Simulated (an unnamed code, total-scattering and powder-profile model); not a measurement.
# KAg: what the settings do to G(r)

Space group R-3m (no. 166), a = 4.8604 Å, c = 12.0595 Å.

| site | atom | x | y | z |
| --- | --- | --- | --- | --- |
| 3a | Ag | 0 | 0 | 0 |
| 3b | K | 2/3 | 1/3 | 5/6 |

A made-up structure: cell and coordinates come from a r2SCAN relaxation of a made-up starting structure.

G(r) = 4πr[ρ(r) − ρ₀] is calculated in real space: each pair gives a Gaussian of variance (Ui + Uj)(1 − δ₂/r² + Qbroad²r²) and weight bi bj/⟨b⟩², damped by exp(−(Qdamp r)²/2) and cut at Qmax. Base settings: neutron weights, Uiso Ag 0.0058, K 0.0068 Å², Qmax 30 Å⁻¹, Qdamp 0.02 Å⁻¹, Qbroad 0 Å⁻¹, δ₂ 2 Å², r up to 10.0 Å.

Maxima of clear prominence from the shortest distance on (24 at most), r in Å (G in Å⁻²): 3.45 (5.3), 4.88 (8.1), 5.98 (2.6), 6.90 (1.3), 7.72 (7.9), 8.45 (7.7), 9.76 (1.4).

Change: Qmax to 16.

Maxima: 3.46 (4.5), 3.98 (-0.7), 4.37 (-0.8), 4.88 (7.2), 5.41 (-1.4), 5.98 (2.4), 6.44 (-1.7), 6.88 (1.1), 7.72 (7.0), 8.46 (6.9), 8.96 (-2.2), 9.77 (1.5). Against the base, the maximum nearest 3.45 Å goes from 5.3 to 4.5 Å⁻² (shells may merge or split there), the r.m.s. of G beyond 7.0 Å goes from 3.15 to 3.12, the largest change of G is -0.9 Å⁻², at 8.4 Å and the ripple well below the shortest distance goes from 0.00 to 0.10. Qmax sets the resolution: a lower cut widens all peaks alike and adds ripples of period 2π/Qmax.

Change: Qmax to 35.

Maxima: 3.45 (5.3), 4.88 (8.1), 5.98 (2.6), 6.90 (1.3), 7.72 (7.9), 8.45 (7.7), 9.76 (1.4). Against the base, the maximum nearest 3.45 Å goes from 5.3 to 5.3 Å⁻² (shells may merge or split there), the r.m.s. of G beyond 7.0 Å goes from 3.15 to 3.15 and the largest change of G is -0.0 Å⁻², at 3.4 Å. Qmax sets the resolution: a lower cut widens all peaks alike and adds ripples of period 2π/Qmax.

Change: Qdamp to 0.005.

Maxima: 3.45 (5.3), 4.88 (8.1), 5.98 (2.6), 6.90 (1.3), 7.72 (7.9), 8.45 (7.8), 9.76 (1.4). Against the base, the maximum nearest 3.45 Å goes from 5.3 to 5.3 Å⁻² (shells may merge or split there), the r.m.s. of G beyond 7.0 Å goes from 3.15 to 3.20 and the largest change of G is +0.1 Å⁻², at 8.4 Å. Qdamp scales G by exp(−(Qdamp r)²/2), so it lowers the near peaks least.

Change: δ₂ to 0.

Maxima: 3.45 (4.8), 4.88 (7.7), 5.98 (2.5), 6.90 (1.2), 7.72 (7.7), 8.45 (7.6), 9.76 (1.4). Against the base, the maximum nearest 3.45 Å goes from 5.3 to 4.8 Å⁻² (shells may merge or split there), the r.m.s. of G beyond 7.0 Å goes from 3.15 to 3.12 and the largest change of G is -0.6 Å⁻², at 3.5 Å. δ₂ narrows mostly the nearest peaks, as correlated motion does.

**Question.** One more setting was changed from the base, and the maxima became 3.45 (4.5), 4.88 (9.3), 5.98 (2.0), 6.90 (1.7), 7.72 (6.5), 8.45 (9.1), 9.76 (2.0). Which, and how?

Against the base, the maximum nearest 3.45 Å goes from 5.3 to 4.5 Å⁻² (shells may merge or split there), the r.m.s. of G beyond 7.0 Å goes from 3.15 to 3.19 and the largest change of G is -1.3 Å⁻², at 7.7 Å. The change: the radiation to x-rays. Distances stay, weights change with bi bj.

Measured cost of a run of the study that this comes from (unnamed code, cell relaxation, r2SCAN, KAg, 2 atoms, k-mesh 8×8×8, cutoff 500 eV): 62 s on 4 threads of Arm Neoverse N1, shared host.

[A formula made up here can match a known compound.]
